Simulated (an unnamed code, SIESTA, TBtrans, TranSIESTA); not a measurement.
# Transport through two Rh(111) faces with their outer planes 3.3 Å apart, part 3 of 4

Aim: how much does the transmission of two Rh(111) faces with their outer planes 3.3 Å apart hang on the level of theory? The current runs along the third cell vector; the first and last atoms are layers of the leads.

SIESTA 5.4.2, TranSIESTA 5.4.2, TBtrans 5.4.2 and the unnamed code; PBE, numerical atomic orbitals (DZP), PseudoDojo norm-conserving files converted to PSML; other levels are named step by step (the session's first sound run).

So far, conductance (G₀): step 4 (transmission at zero bias) 0.843. Also open channels of the lead: step 4 1.78.

**7. Transmission at zero bias, case functional LDA**

This step: LDA, numerical atomic orbitals (DZP), PseudoDojo norm-conserving files converted to PSML; open system by non-equilibrium Green functions (TBtrans 5.4.2).

TBT.fdf

```
TS.Voltage 0 eV
%block TBT.k
  18 0 0 0.0
  0 18 0 0.0
  0 0 1 0.0
%endblock TBT.k
%block TBT.Contour.line
  from -1.02 eV to 1.02 eV
  delta 0.04 eV
  method mid-rule
%endblock TBT.Contour.line
TBT.T.Bulk true
TBT.DOS.Gf true
TBT.T.Eig 0
TBT.Elecs.Eta 0.0001 eV
%include DEV.fdf
```

On the command line:

```console
$ OMP_NUM_THREADS=1 mpirun -n 4 tbtrans TBT.fdf > lda.tbt0.out
```

The program printed:

```text
[set-up: chosen lines alone; mixer, timer, moment and ruler lines and repeats of a warning are left out throughout]
                           *  WELCOME TO TBtrans  *
reinit: Reading from file TBT.fdf
reinit: System Label: DEV
tbt: Number of transport k-points = 164
tbt: Electronic temperature (reference)             =  300.0000 K
tbt: No applied bias
tbt:           >> Electrodes <<
tbt: >> Left
tbt:   Chemical shift                               =    0.000000 eV
tbt:   Electronic temperature                       =  300.000000 K
[...]
tbt:   Chemical shift                               =    0.000000 eV
tbt:   Electronic temperature                       =  300.000000 K
tbt:   Electrode self-energy imaginary Eta          =  0.1000E-03 eV
ts:              >> TBtrans contour <<
 Left principal cell is perfect!
 Right principal cell is perfect!
Region (6): [A]-device
  [ 4 -- 9 ]
  [ 1 -- 3 ]
  [ 4 -- 6 ]
  [ 10 -- 12 ]
  [ 7 -- 9 ]
Region (4): [TRI] device region
tbt: Estimated file size of DEV.TBT.nc: 7.380 MB
[...]
Currents (ensure entire Fermi function window):
Left -> Right, V [V] / I [A]:  0.00000     V /  0.00000     A
Left -> Right, V [V] / P [W]:  0.00000     V /  0.00000     W
```

One spin. The transmission by energy, zero at the Fermi level:

```tsv
energy (eV)	transmission
-1.000	0.577
-0.920	0.584
-0.880	0.556
-0.800	0.591
-0.720	0.586
-0.640	0.686
-0.600	0.717
-0.520	0.778
-0.440	0.843
-0.360	0.796
-0.320	0.780
-0.240	0.767
-0.160	0.772
-0.120	0.803
-0.040	0.821
0.000	0.834
0.040	0.877
0.120	0.881
0.160	0.837
0.240	0.741
0.320	0.762
0.360	0.750
0.440	0.667
0.520	0.620
0.600	0.554
0.640	0.534
0.720	0.457
0.800	0.408
0.880	0.407
0.920	0.385
1.000	0.389
```

The conductance is 0.843 G0, within 0.5 % of that of the case PBE, DZP. Per area that is a resistance of 9.7e-4 Ω µm², or 0.522 fΩ m² once the contact resistance of the lead's 1.818 channels (thermal mean) is taken off.

**8. The junction at zero bias, case two zetas on s and p semicore shells**

This step: PBE, numerical atomic orbitals (DZP), PseudoDojo norm-conserving files converted to PSML; open system by non-equilibrium Green functions (TranSIESTA 5.4.2).

Changed here: two zetas on s and p semicore shells. A second zeta on the semicore shells lowers the energy and can shift d bands. The electrode was run again at this level first.

DEV.fdf

```
SystemLabel DEV
NumberOfAtoms 12
NumberOfSpecies 1
%block ChemicalSpeciesLabel
  1 45 Rh
%endblock ChemicalSpeciesLabel
LatticeConstant 1.0 Ang
%block LatticeVectors
  2.708219 0.000000 0.000000
  1.354109 2.345386 0.000000
  0.000000 0.000000 27.623767
%endblock LatticeVectors
AtomicCoordinatesFormat Ang
%block AtomicCoordinatesAndAtomicSpecies
  0.000000 0.000000 1.105626 1
  1.354109 0.781795 3.316877 1
  2.708219 1.563591 5.528129 1
  0.000000 0.000000 7.739380 1
  1.354109 0.781795 9.950632 1
  2.708219 1.563591 12.161883 1
  0.000000 0.000000 15.461883 1
  1.354109 0.781795 17.673135 1
  2.708219 1.563591 19.884386 1
  0.000000 0.000000 22.095638 1
  1.354109 0.781795 24.306890 1
  2.708219 1.563591 26.518141 1
%endblock AtomicCoordinatesAndAtomicSpecies
XC.Functional GGA
XC.Authors PBE
PAO.BasisSize DZP
PAO.EnergyShift 0.01 Ry
PAO.SplitNorm 0.15
Mesh.Cutoff 300 Ry
ElectronicTemperature 300 K
Spin non-polarized
MaxSCFIterations 200
SCF.MustConverge true
SCF.DM.Tolerance 0.002
SCF.H.Tolerance 0.03 eV
TS.SCF.DM.Tolerance 0.0001
TS.SCF.H.Tolerance 2.205e-04 Ry
SCF.Mixer.Method Pulay
SCF.Mixer.Weight 0.05
SCF.Mixer.History 10
WriteMullikenPop 1
%block PAO.Basis
Rh 4
  n=4 0 2
    0.0 0.0
  n=5 0 2 P 1
    0.0 0.0
  n=4 1 2
    0.0 0.0
  n=4 2 2
    0.0 0.0
%endblock PAO.Basis
%block kgrid.MonkhorstPack
  10 0 0 0.0
  0 10 0 0.0
  0 0 2 0.0
%endblock kgrid.MonkhorstPack
%block TS.Elecs
  Left
  Right
%endblock TS.Elecs
%block TS.Elec.Left
  HS ELEC.TSHS
  chemical-potential Left
  semi-inf-direction -A3
  electrode-position 1
  bulk true
  Eta 0.0001 eV
  Out-of-core true
  tbt.Out-of-core false
%endblock TS.Elec.Left
%block TS.Elec.Right
  HS ELEC.TSHS
  chemical-potential Right
  semi-inf-direction +A3
  electrode-position end -1
  bulk true
  Eta 0.0001 eV
  Out-of-core true
  tbt.Out-of-core false
%endblock TS.Elec.Right
%block TS.ChemPots
  Left
  Right
%endblock TS.ChemPots
%block TS.ChemPot.Left
  mu V/2
  contour.eq
    begin
      C-Left
      T-Left
    end
%endblock TS.ChemPot.Left
%block TS.Contour.C-Left
  part circle
  from -100.0 eV + V/2 to -10 kT + V/2
  points 40
  method g-legendre
%endblock TS.Contour.C-Left
%block TS.Contour.T-Left
  part tail
  from prev to inf
  points 10
  method g-fermi
%endblock TS.Contour.T-Left
%block TS.ChemPot.Right
  mu -V/2
  contour.eq
    begin
      C-Right
      T-Right
    end
%endblock TS.ChemPot.Right
%block TS.Contour.C-Right
  part circle
  from -100.0 eV - V/2 to -10 kT - V/2
  points 40
  method g-legendre
%endblock TS.Contour.C-Right
%block TS.Contour.T-Right
  part tail
  from prev to inf
  points 10
  method g-fermi
%endblock TS.Contour.T-Right
TS.Elecs.Neglect.Principal true
TS.Contours.Eq.Pole 2.5 eV
%block TS.Contours.nEq
  neq
%endblock TS.Contours.nEq
%block TS.Contour.nEq.neq
  part line
  from -|V|/2 - 5 kT to |V|/2 + 5 kT
  delta 0.02 eV
  method mid-rule
%endblock TS.Contour.nEq.neq
Diag.ParallelOverK true
SaveElectrostaticPotential true
DM.UseSaveDM true
SolutionMethod transiesta
TS.Voltage 0 eV
TS.SCF.dQ.Converge false
TS.Contours.nEq.Eta 0.005 eV
```

On the command line:

```console
$ OMP_NUM_THREADS=1 mpirun -n 4 siesta DEV.fdf > semicore.scf0.out
```

The program printed:

```text
[...]
initatomlists: Number of atoms, orbitals, and projectors:     12   276   216
siesta: k-grid: Number of k-points = 116
ts: Voltage                                         =    0.0000 Volts
Attempting to read DM, EDM from TSDE file... Failed...
Attempting to read DM from file... Failed...
InitMesh: MESH = 30 x 30 x 288 = 259200
[...]
iscf     Eharris(eV)        E_KS(eV)     FreeEng(eV)     dDmax    Ef(eV) dHmax(eV)
[...]
ts-scf:   14   -45781.513075   -45781.559736   -45781.559736  0.000393 -4.354298  0.021249
[...]
ts-scf:   16   -45781.562531   -45781.566061   -45781.566061  0.000065 -4.354298  0.009233
ts-q:   101.550    50.551     0.449    50.551     0.449  0.232E-03
ts-scf:   17   -45781.555639   -45781.560960   -45781.560960  0.000055 -4.354298  0.002818
[...]
SCF Convergence by DM+H criterion
max |DM_out - DM_in|         :     0.0000546861
max |H_out - H_in|      (eV) :     0.0028180393
     Q(TS) - Q(dev)          :     0.0002317882
SCF cycle converged after 17 iterations
Total charge                  [Q]  :    204.00023
Excess charge                [dQ]  :  2.31788E-04
siesta:         Total =  -38289.286665
siesta:         Fermi =      -4.354298
Job completed
```

The open region is not held to a fixed charge; it ends 2.3e-4 electron over neutrality, which is small.

**9. T(E) at 0 V, case two zetas on s and p semicore shells**

This step: PBE, numerical atomic orbitals (DZP), PseudoDojo norm-conserving files converted to PSML; open system by non-equilibrium Green functions (TBtrans 5.4.2).

TBT.fdf is that of step 7.

On the command line:

```console
$ OMP_NUM_THREADS=1 mpirun -n 4 tbtrans TBT.fdf > semicore.tbt0.out
```

The program printed:

```text
[set-up: chosen lines alone; mixer, timer, moment and ruler lines and repeats of a warning are left out throughout]
                           *  WELCOME TO TBtrans  *
reinit: Reading from file TBT.fdf
reinit: System Label: DEV
tbt: Number of transport k-points = 164
tbt: Electronic temperature (reference)             =  300.0000 K
tbt: No applied bias
tbt:           >> Electrodes <<
tbt: >> Left
tbt:   Chemical shift                               =    0.000000 eV
tbt:   Electronic temperature                       =  300.000000 K
[...]
tbt:   Chemical shift                               =    0.000000 eV
tbt:   Electronic temperature                       =  300.000000 K
tbt:   Electrode self-energy imaginary Eta          =  0.1000E-03 eV
ts:              >> TBtrans contour <<
 Left principal cell is perfect!
 Right principal cell is perfect!
Region (6): [A]-device
  [ 4 -- 9 ]
  [ 1 -- 3 ]
  [ 4 -- 6 ]
  [ 10 -- 12 ]
  [ 7 -- 9 ]
Region (3): [TRI] device region
tbt: Estimated file size of DEV.TBT.nc: 8.912 MB
[...]
Currents (ensure entire Fermi function window):
Left -> Right, V [V] / I [A]:  0.00000     V /  0.00000     A
Left -> Right, V [V] / P [W]:  0.00000     V /  0.00000     W
```

One spin. Table of transmission by energy, zero at the Fermi level:

```tsv
energy (eV)	transmission
-1.000	0.577
-0.920	0.586
-0.800	0.594
-0.720	0.600
-0.600	0.719
-0.520	0.780
-0.440	0.837
-0.320	0.786
-0.240	0.776
-0.160	0.774
-0.040	0.825
0.000	0.854
0.040	0.867
0.120	0.878
0.160	0.840
0.240	0.793
0.320	0.776
0.440	0.669
0.520	0.618
0.600	0.565
0.720	0.467
0.800	0.418
0.920	0.378
1.000	0.390
```

The conductance is 0.847 G0, 0.58 % over that of the case PBE, DZP. Per area that is a resistance of 9.7e-4 Ω µm², or 0.512 fΩ m² once the contact resistance of the lead's 1.799 channels (thermal mean) is taken off.

**10. Self-consistent junction, 0 V, case basis TZP, energy shift 0.002 Ry**

This step: PBE, numerical atomic orbitals (TZP), PseudoDojo norm-conserving files converted to PSML; open system by non-equilibrium Green functions (TranSIESTA 5.4.2).

Changed here: basis TZP, energy shift 0.002 Ry. A smaller basis is cheaper as a rule and a larger one more complete; the conductance shows what that is worth. The electrode was run again at this level first.

DEV.fdf, as its differences from that of step 8:

```diff
@@ -29,4 +29,4 @@
 XC.Authors PBE
-PAO.BasisSize DZP
-PAO.EnergyShift 0.01 Ry
+PAO.BasisSize TZP
+PAO.EnergyShift 0.002 Ry
 PAO.SplitNorm 0.15
@@ -45,13 +45,2 @@
 WriteMullikenPop 1
-%block PAO.Basis
-Rh 4
-  n=4 0 2
-    0.0 0.0
-  n=5 0 2 P 1
-    0.0 0.0
-  n=4 1 2
-    0.0 0.0
-  n=4 2 2
-    0.0 0.0
-%endblock PAO.Basis
 %block kgrid.MonkhorstPack
@@ -72,3 +61,3 @@
   Eta 0.0001 eV
-  Out-of-core true
+  Out-of-core false
   tbt.Out-of-core false
@@ -82,3 +71,3 @@
   Eta 0.0001 eV
-  Out-of-core true
+  Out-of-core false
   tbt.Out-of-core false
```

On the command line:

```console
$ OMP_NUM_THREADS=1 mpirun -n 4 siesta DEV.fdf > long.scf0.out
```

The program printed:

```text
[...]
initatomlists: Number of atoms, orbitals, and projectors:     12   300   216
siesta: k-grid: Number of k-points = 116
ts: Voltage                                         =    0.0000 Volts
Attempting to read DM, EDM from TSDE file... Failed...
Attempting to read DM from file... Failed...
InitMesh: MESH = 30 x 30 x 288 = 259200
[...]
iscf     Eharris(eV)        E_KS(eV)     FreeEng(eV)     dDmax    Ef(eV) dHmax(eV)
[...]
ts-scf:  107   -45776.002417   -45776.000049   -45776.000049  0.000473 -6.033276  0.001823
[...]
ts-scf:  109   -45776.000707   -45776.001334   -45776.001334  0.000232 -6.033276  0.000839
ts-q:   101.671    50.682     0.328    50.682     0.328  0.194E-02
ts-scf:  110   -45776.001785   -45776.001560   -45776.001560  0.000062 -6.033276  0.000506
[...]
SCF Convergence by DM+H criterion
max |DM_out - DM_in|         :     0.0000619285
max |H_out - H_in|      (eV) :     0.0005062696
     Q(TS) - Q(dev)          :     0.0019404801
SCF cycle converged after 110 iterations
Total charge                  [Q]  :    204.00194
Excess charge                [dQ]  :  1.94048E-03
siesta:         Total =  -38294.317727
siesta:         Fermi =      -6.033276
Job completed
```

The open region is not held to a fixed charge; it ends 0.0019 electron over neutrality, which is small.

**11. Transmission at zero bias, case basis TZP, energy shift 0.002 Ry**

This step: PBE, numerical atomic orbitals (TZP), PseudoDojo norm-conserving files converted to PSML; open system by non-equilibrium Green functions (TBtrans 5.4.2).

TBT.fdf is that of step 9.

On the command line:

```console
$ OMP_NUM_THREADS=1 mpirun -n 4 tbtrans TBT.fdf > long.tbt0.out
```

The program printed:

```text
[set-up: chosen lines alone; mixer, timer, moment and ruler lines and repeats of a warning are left out throughout]
                           *  WELCOME TO TBtrans  *
reinit: Reading from file TBT.fdf
reinit: System Label: DEV
tbt: Number of transport k-points = 164
tbt: Electronic temperature (reference)             =  300.0000 K
tbt: No applied bias
tbt:           >> Electrodes <<
tbt: >> Left
tbt:   Chemical shift                               =    0.000000 eV
tbt:   Electronic temperature                       =  300.000000 K
[...]
Overlap          :  S(59,12909)|@R=2 = -0.569E-06
 Right principal cell is extending out with 240 elements:
    Atom 1 connects with atom 3
    Orbital 9 connects with orbital 59
    Hamiltonian value: |H(9,24284)|@R=-2 =  0.513E-03 eV
    Overlap          :  S(9,24284)|@R=-2 = -0.569E-06
Region (6): [A]-device
  [ 4 -- 9 ]
  [ 1 -- 3 ]
  [ 4 -- 6 ]
  [ 10 -- 12 ]
  [ 7 -- 9 ]
Region (3): [TRI] device region
tbt: Estimated file size of DEV.TBT.nc: 9.679 MB
[...]
Currents (ensure entire Fermi function window):
Left -> Right, V [V] / I [A]:  0.00000     V /  0.00000     A
Left -> Right, V [V] / P [W]:  0.00000     V /  0.00000     W
```

One spin. Transmission against energy, zero at the Fermi level:

```tsv
energy (eV)	transmission
-1.000	0.573
-0.960	0.613
-0.920	0.592
-0.880	0.585
-0.800	0.595
-0.720	0.589
-0.640	0.668
-0.600	0.710
-0.520	0.755
-0.440	0.807
-0.400	0.831
-0.360	0.781
-0.320	0.787
-0.240	0.765
-0.160	0.744
-0.120	0.794
-0.040	0.823
0.000	0.853
0.040	0.860
0.120	0.869
0.160	0.850
0.240	0.750
0.320	0.767
0.360	0.730
0.440	0.664
0.520	0.618
0.600	0.546
0.640	0.532
0.720	0.457
0.800	0.407
0.880	0.404
0.920	0.374
1.000	0.384
```

The conductance is 0.845 G0, within 0.5 % of that of the case PBE, DZP. Per area that is a resistance of 9.7e-4 Ω µm², or 0.512 fΩ m² once the contact resistance of the lead's 1.788 channels (thermal mean) is taken off.

**12. Self-consistent junction, 0 V, case basis SZ**

This step: PBE, numerical atomic orbitals (SZ), PseudoDojo norm-conserving files converted to PSML; open system by non-equilibrium Green functions (TranSIESTA 5.4.2).

Changed here: basis SZ. A smaller basis is cheaper as a rule and a larger one more complete; the conductance shows what that is worth. The electrode was run again at this level first.

DEV.fdf, as its differences from that of step 10:

```diff
@@ -29,4 +29,4 @@
 XC.Authors PBE
-PAO.BasisSize TZP
-PAO.EnergyShift 0.002 Ry
+PAO.BasisSize SZ
+PAO.EnergyShift 0.01 Ry
 PAO.SplitNorm 0.15
@@ -61,3 +61,3 @@
   Eta 0.0001 eV
-  Out-of-core false
+  Out-of-core true
   tbt.Out-of-core false
@@ -71,3 +71,3 @@
   Eta 0.0001 eV
-  Out-of-core false
+  Out-of-core true
   tbt.Out-of-core false
```

On the command line:

```console
$ OMP_NUM_THREADS=1 mpirun -n 4 siesta DEV.fdf > sz.scf0.out
```

The program printed:

```text
[...]
initatomlists: Number of atoms, orbitals, and projectors:     12   120   216
siesta: k-grid: Number of k-points = 116
ts: Voltage                                         =    0.0000 Volts
Attempting to read DM, EDM from TSDE file... Failed...
Attempting to read DM from file... Failed...
InitMesh: MESH = 30 x 30 x 288 = 259200
[...]
iscf     Eharris(eV)        E_KS(eV)     FreeEng(eV)     dDmax    Ef(eV) dHmax(eV)
[...]
ts-scf:    8   -45947.660596   -45947.680230   -45947.680230  0.000735 -1.762230  0.222879
mix: Pulay -- inversion failed, > SVD [rank/size] 4 / 7
[...]
ts-scf:   10   -45947.690115   -45947.690419   -45947.690419  0.000030 -1.762230  0.003014
ts-q:   101.934    50.937     0.063    50.937     0.063  0.257E-03
ts-scf:   11   -45947.690642   -45947.690529   -45947.690529  0.000020 -1.762230  0.002978
[...]
SCF Convergence by DM+H criterion
max |DM_out - DM_in|         :     0.0000203920
max |H_out - H_in|      (eV) :     0.0029781778
     Q(TS) - Q(dev)          :     0.0002569149
SCF cycle converged after 11 iterations
Total charge                  [Q]  :    204.00026
Excess charge                [dQ]  :  2.56915E-04
siesta:         Total =  -38257.922303
siesta:         Fermi =      -1.762230
Job completed
```

The open region is not held to a fixed charge; it ends 2.6e-4 electron over neutrality, which is small.

**13. Transmission at zero bias, case basis SZ**

This step: PBE, numerical atomic orbitals (SZ), PseudoDojo norm-conserving files converted to PSML; open system by non-equilibrium Green functions (TBtrans 5.4.2).

TBT.fdf is that of step 11.

On the command line:

```console
$ OMP_NUM_THREADS=1 mpirun -n 4 tbtrans TBT.fdf > sz.tbt0.out
```

The program printed:

```text
[set-up: chosen lines alone; mixer, timer, moment and ruler lines and repeats of a warning are left out throughout]
                           *  WELCOME TO TBtrans  *
reinit: Reading from file TBT.fdf
reinit: System Label: DEV
tbt: Number of transport k-points = 164
tbt: Electronic temperature (reference)             =  300.0000 K
tbt: No applied bias
tbt:           >> Electrodes <<
tbt: >> Left
tbt:   Chemical shift                               =    0.000000 eV
tbt:   Electronic temperature                       =  300.000000 K
[...]
tbt:   Chemical shift                               =    0.000000 eV
tbt:   Electronic temperature                       =  300.000000 K
tbt:   Electrode self-energy imaginary Eta          =  0.1000E-03 eV
ts:              >> TBtrans contour <<
 Left principal cell is perfect!
 Right principal cell is perfect!
Region (6): [A]-device
  [ 4 -- 9 ]
  [ 1 -- 3 ]
  [ 4 -- 6 ]
  [ 10 -- 12 ]
  [ 7 -- 9 ]
Region (3): [TRI] device region
tbt: Estimated file size of DEV.TBT.nc: 3.933 MB
[...]
Currents (ensure entire Fermi function window):
Left -> Right, V [V] / I [A]:  0.00000     V /  0.00000     A
Left -> Right, V [V] / P [W]:  0.00000     V /  0.00000     W
```

One spin. Table of transmission by energy, zero at the Fermi level:

energy (eV), transmission and a bar from the least value:
```
   -1.000      0.665 ###################
   -0.920      0.648 ##################
   -0.880      0.647 ##################
   -0.800      0.738 #######################
   -0.720      0.709 #####################
   -0.640      0.711 ######################
   -0.600      0.710 #####################
   -0.520      0.781 ##########################
   -0.440      0.848 ##############################
   -0.360      0.846 ##############################
   -0.320      0.772 #########################
   -0.240      0.750 ########################
   -0.160      0.743 #######################
   -0.120      0.787 ##########################
   -0.040      0.853 ##############################
    0.000      0.840 #############################
    0.040      0.836 #############################
    0.120      0.796 ###########################
    0.160      0.763 #########################
    0.240      0.765 #########################
    0.320      0.717 ######################
    0.360      0.663 ###################
    0.440      0.610 ################
    0.520      0.548 ############
    0.600      0.509 ##########
    0.640      0.475 ########
    0.720      0.438 #####
    0.800      0.390 ##
    0.880      0.349 
    0.920      0.352 
    1.000      0.354
```

The conductance is 0.839 G0, within 0.5 % of that of the case PBE, DZP. Per area that is a resistance of 9.8e-4 Ω µm², or 0.569 fΩ m² once the contact resistance of the lead's 2.008 channels (thermal mean) is taken off.

(Part 3 of 4 ends here.)

[Logs are printed without paths, hosts, clocks, repeated set-up lines and the standing remarks that a program may print on its own settings, such as how far it seeks lower states.]

[Hosts, paths, dates, database ids (printed as entryN), source tags and the programs' standing remarks are cut or masked in the printed files.]

[The hand estimate by Mott's formula is printed only where it lies within 25 % of the full integral.]
